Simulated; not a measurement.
# The MXene Zr3N2 with F ends: bands and core levels, part 4 of 4

What would XPS and angle-resolved spectra of the MXene Zr3N2 with F ends look like?

DFT, PBE, plane-wave PAW, default files, scalar-relativistic.

So far. Step 3 (Bands by layer): The largest force component on a free atom is 0.000 eV/Å, so the atoms are at rest for these settings too. At the Fermi level the DOS is 1.86 states/eV a cell, and on the broadened curves Zr 4d holds 83 % of the total there.

### 5. Constant-energy maps

System of this step: Zr3N2F2. The cell holds 7 atoms: 2 F, 3 Zr and 2 N. Cell: a = 3.241 Å, b = 3.241 Å, c = 22.300 Å, α = 90.0°, β = 90.0°, γ = 120.0°. It derives from Zr3N2. How the cell was made: MXene sheet; termination: F; lattice typed at the start. Regions: L1, 1 atom (1 F); L2, 1 atom (1 Zr); L3, 1 atom (1 N); in, 2 atoms (1 Zr and 1 N); rest, 2 atoms (1 Zr and 1 F). Vacuum lies along c.

Analysers record intensity over the zone at fixed energy, so the same weights are taken on a square grid of wave vectors.

The input, input.yaml:

```yaml
crystal:
  lattice:
    - [3.2412786765, 0.0, 0.0]
    - [-1.6206393383, 2.8070296746, 0.0]
    - [0.0, 0.0, 22.3]
  atoms:
    - { symbol: F, position: [0.6666666667, 0.3333333333, 0.6756547391] }
    - { symbol: Zr, position: [0.3333333333, 0.6666666667, 0.6146369703] }
    - { symbol: "N", position: [0.0, 0.0, 0.5608750038] }
    - { symbol: Zr, position: [0.6666666667, 0.3333333333, 0.5] }
    - { symbol: "N", position: [0.3333333333, 0.6666666667, 0.4391249962] }
    - { symbol: Zr, position: [0.0, 0.0, 0.3853630297] }
    - { symbol: F, position: [0.6666666667, 0.3333333333, 0.3243452609] }
kpoints:
  mp_grid: { grid: [12, 12, 1] }
scf:
  occupations: { method: fermi_dirac, width: 0.05 }
  n_extra_bands: 6
hamiltonian:
  xc: pbe
  pseudopotentials: { kind: paw }
output:
  forces: true
  write_potential: true
  volumetric_format: []
  eigenstates:
    kpoints:
      - [0.2968753, -0.2573615, 0.0]
      - [0.355469, -0.2866584, 0.0]
      - [0.4140627, -0.3159552, 0.0]
      - [0.4726565, -0.3452521, 0.0]
      - [-0.4687498, -0.374549, 0.0]
      - [-0.4101561, -0.4038458, 0.0]
      # [... 163 more points ...]
      - [-0.0585937, 0.0292969, 0.0]
      - [0.0, 0.0, 0.0]
    e_range: [-3.0, 1.5]
    unfold:
      supercell_matrix: [[1, 0, 0], [0, 1, 0], [0, 0, 1]]
      layers:
        axis: 3
        edges: [0.156951, 0.431614, 0.473094, 0.526906, 0.568386, 0.843049]
```

Run with:

```sh
> dft run input.yaml --threads 4 --pin off --max-ram 6144MiB --backend cpu --events-out ev --progress --plain --runs-dir out
```

Numbers of over 12 decimals in the logs are rounded to 6 here.

Output:

```text
[...]
Crystal: 7 atoms, lattice volume = 202.894 Å³
Basis set: ecut = 420 eV, 4011 PW (Γ), exchange–correlation on 48×48×300 points (8 copies of the dense FFT grid, shifted against one another)
Bands: 36, of which v1, the nominal top of the filled ones, is band 30 counted from 1 (29 counted from 0)
Symmetry: 12 space group operations
[...]
k-points: 19 of 144
[...]
SCF iter   1: F=—  HF=-14946.240525 eV  |F-HF|=—  |Δ(HF+E_count)|=         —  Δρ=3.98e-3  dr2=1.51e-1  ethr=1.77e-3  ⟨swp⟩=7.4  Hψ=3259  notcnv=0
[...]
SCF iter   8: F=-14946.223353 eV  HF=-14946.223353 eV  |F-HF|=2.92e-8  |Δ(HF+E_count)|=   9.75e-8  Δρ=1.93e-6  dr2=6.84e-9  ethr=1.67e-10  ⟨swp⟩=11.2  Hψ=5285  notcnv=0
SCF 1 converged in 8 iterations: F = -14946.223353 eV  dr2 = 6.84e-9
[...]
SCF converged after 8 iterations
Free energy (F): -14946.223353 eV
[...]
Internal energy: -14946.208778 eV  (E = F + TS)
E sigma→0 (E₀):  -14946.216065 eV
Entropy (-TS):   -0.014575 eV (-2.082 meV/atom)
Fermi energy:    4.594185 eV
[...]
--- Forces (eV/Å), atoms counted from 1 ---
  atom   1  F     -0.00000000    -0.00000000     0.00020270
  atom   2  Zr     0.00000000     0.00000000     0.00023411
  atom   3  N     -0.00000000    -0.00000000    -0.00016041
  atom   4  Zr     0.00000000     0.00000000     0.00000000
  atom   5  N      0.00000000     0.00000000     0.00016041
  atom   6  Zr    -0.00000000    -0.00000000    -0.00023411
  atom   7  F      0.00000000     0.00000000    -0.00020270
  max |Σ_I F_I| component: 2.89e-17 eV/Å
--- Band table (eV; the first three rows and the last of 19) ---
  k-point 0: bands = [... 26 lower, 0.2542, 0.2542, 4.1117, 4.1272, 4.1272, 5.1981, 5.2958, 5.2958, ... 2 higher]
  k-point 1: bands = [... 26 lower, 0.0293, 0.2008, 3.7692, 4.1830, 4.2828, 5.0644, 5.3749, 5.3848, ... 2 higher]
  k-point 2: bands = [... 26 lower, -0.2233, 0.0946, 3.0827, 4.3143, 4.7297, 4.8834, 5.3674, 5.6768, ... 2 higher]
  k-point 18: bands = [... 26 lower, -0.6566, -0.6566, 4.6578, 4.6578, 4.8628, 5.5085, 5.7427, 5.7427, ... 2 higher]
```

Wall time 15 s (4 threads of Arm Neoverse V2, shared host); peak memory 0.89 GiB; 58 s of CPU time.

Numbers from this step:

- free energy: -14946.2234 eV
- energy at zero smearing: -14946.2161 eV
- smearing term TS: 0.01458 eV
- symmetry operations: 12

A(k, E = +0.00 eV), top over kx and ky. Zero: Fermi level; centre [0, 0, 0]; axes [1, 0, 0], [0, 1, 0].

Values in eV⁻¹, 12 rows by 16 columns, each cell a mean:
```
0.56 0.78 0.78 0.52 0.50 0.49 0.24 0.03 0.03 0.24 0.49 0.50 0.52 0.78 0.78 0.56
0.58 1.06 0.82 0.40 0.39 0.34 0.12 0.02 0.02 0.12 0.34 0.39 0.40 0.82 1.06 0.58
0.13 0.09 0.09 0.37 0.54 0.65 0.60 0.06 0.06 0.60 0.65 0.54 0.37 0.09 0.09 0.13
0.12 0.03 0.02 0.03 0.24 1.03 0.76 0.26 0.26 0.76 1.03 0.24 0.03 0.02 0.03 0.12
0.67 0.19 0.05 0.05 0.08 0.35 0.25 0.49 0.49 0.25 0.35 0.08 0.05 0.05 0.19 0.67
0.43 0.50 0.93 0.92 0.62 0.26 0.36 0.36 0.36 0.36 0.26 0.62 0.92 0.93 0.50 0.43
0.43 0.50 0.93 0.92 0.62 0.26 0.36 0.36 0.36 0.36 0.26 0.62 0.92 0.93 0.50 0.43
0.67 0.19 0.05 0.05 0.08 0.35 0.25 0.49 0.49 0.25 0.35 0.08 0.05 0.05 0.19 0.67
0.12 0.03 0.02 0.03 0.24 1.03 0.76 0.26 0.26 0.76 1.03 0.24 0.03 0.02 0.03 0.12
0.13 0.09 0.09 0.37 0.54 0.65 0.60 0.06 0.06 0.60 0.65 0.54 0.37 0.09 0.09 0.13
0.58 1.06 0.82 0.40 0.39 0.34 0.12 0.02 0.02 0.12 0.34 0.39 0.40 0.82 1.06 0.58
0.56 0.78 0.78 0.52 0.50 0.49 0.24 0.03 0.03 0.24 0.49 0.50 0.52 0.78 0.78 0.56
```
Columns: kx (Å⁻¹) from -1.36 to 1.36; rows upwards: ky (Å⁻¹) from -1.36 to 1.36.

A(k, E = -0.50 eV), top over kx and ky. Zero: Fermi level; centre [0, 0, 0]; axes [1, 0, 0], [0, 1, 0].

Ten even steps from '_' (0.05 eV⁻¹) to '@' (2.58 eV⁻¹):
```
..----::________--__::--..--::__--________::----..
::==::________--____==..__..==____--________::==::
________::==__::____++..__..++____::__==::________
____::..____..::____++..__..++____::..____..::____
..::::________....__--::..::--__....________::::..
::++======..______--..++--++..--______..======++::
==--..__..==::______++::--::++______::==..__..--==
::==..____..++::..____..__..____..::++..____..==::
__----..__..--==--____==__==____--==--..__..----__
____..++----++--..--__..__..__--..--++----++..____
________..::::..____--__..__--____..::::..________
..________==....::==..==++==..==::....==________..
..__--______________..**@@**..______________--__..
..________==....::==..==++==..==::....==________..
________..::::..____--__..__--____..::::..________
____..++----++--..--__..__..__--..--++----++..____
__----..__..--==--____==__==____--==--..__..----__
::==..____..++::..____..__..____..::++..____..==::
==--..__..==::______++::--::++______::==..__..--==
::++======..______--..++--++..--______..======++::
..::::________....__--::..::--__....________::::..
____::..____..::____++..__..++____::..____..::____
________::==__::____++..__..++____::__==::________
::==::________--____==..__..==____--________::==::
..----::________--__::--..--::__--________::----..
```
Columns: kx (Å⁻¹) from -1.36 to 1.36; rows upwards: ky (Å⁻¹) from -1.36 to 1.36.

Levels are drawn here with a half width of 0.08 eV, so heights of A(k,E) don't compare between steps with other widths.

In the map at +0.00 eV the intensity peaks 1.25 Å⁻¹ from the map's centre (the map runs past the first zone), and 21 % of the points pass 30 % of that peak; the grid step of 0.11 Å⁻¹ is coarse against sharp contours.

### 6. What came out

| Item | Value |
| --- | --- |
| work function | 3.60 eV |
| Zr core shifts among the listed atoms, from the last listed one | +0.00 to +0.19 eV |

The Fermi level of the MXene Zr3N2 with F ends lies 3.60 eV below the vacuum. Core shifts: Zr +0.00 to +0.19 eV. Among the sites run, the most bound Zr 3d level is that of Zr5 (layer 2), bonded to 3 F and 3 N; the least bound, 0.19 eV shallower, that of Zr13 (inner group), bonded to 6 N. That is the order that electronegative neighbours give as a rule, though screening of the hole enters too. At 21.2 eV the valence spectrum has its highest listed peaks within 10.8 eV at 0.5 eV (Zr 4d), 5.4 eV (N 2p), 6.5 eV (mixed, Zr 4d leading) and 7.7 eV (F 2p). At 1486.7 eV the valence spectrum has its highest listed peaks within 13 eV at 0.5 eV (Zr 4d), 1.6 eV (Zr 4d), 5.5 eV (Zr 4d), 6.5 eV (Zr 4d) and 7.7 eV (F 2p), and the deeper Zr 4p line at 28.1 eV is higher still (without the spin–orbit splitting that a measurement shows). The shell named is the one with most of the intensity, cross sections included, not always the one with most states there. Small or evenly spaced maxima in the DOS and spectra can be ripples of the k-mesh.

[Logs are printed without paths, hosts, clocks, repeated set-up lines and the standing remarks that a program may print on its own settings, such as how far it seeks lower states.]

[Hosts, paths, dates, database ids (printed as entryN), source tags and the programs' standing remarks are cut or masked in the printed files.]

[Maps of the electrostatic potential energy from the program leave out the sawtooth potential of an applied field or a dipole correction, so their vacuum need not be flat; work functions include it.]
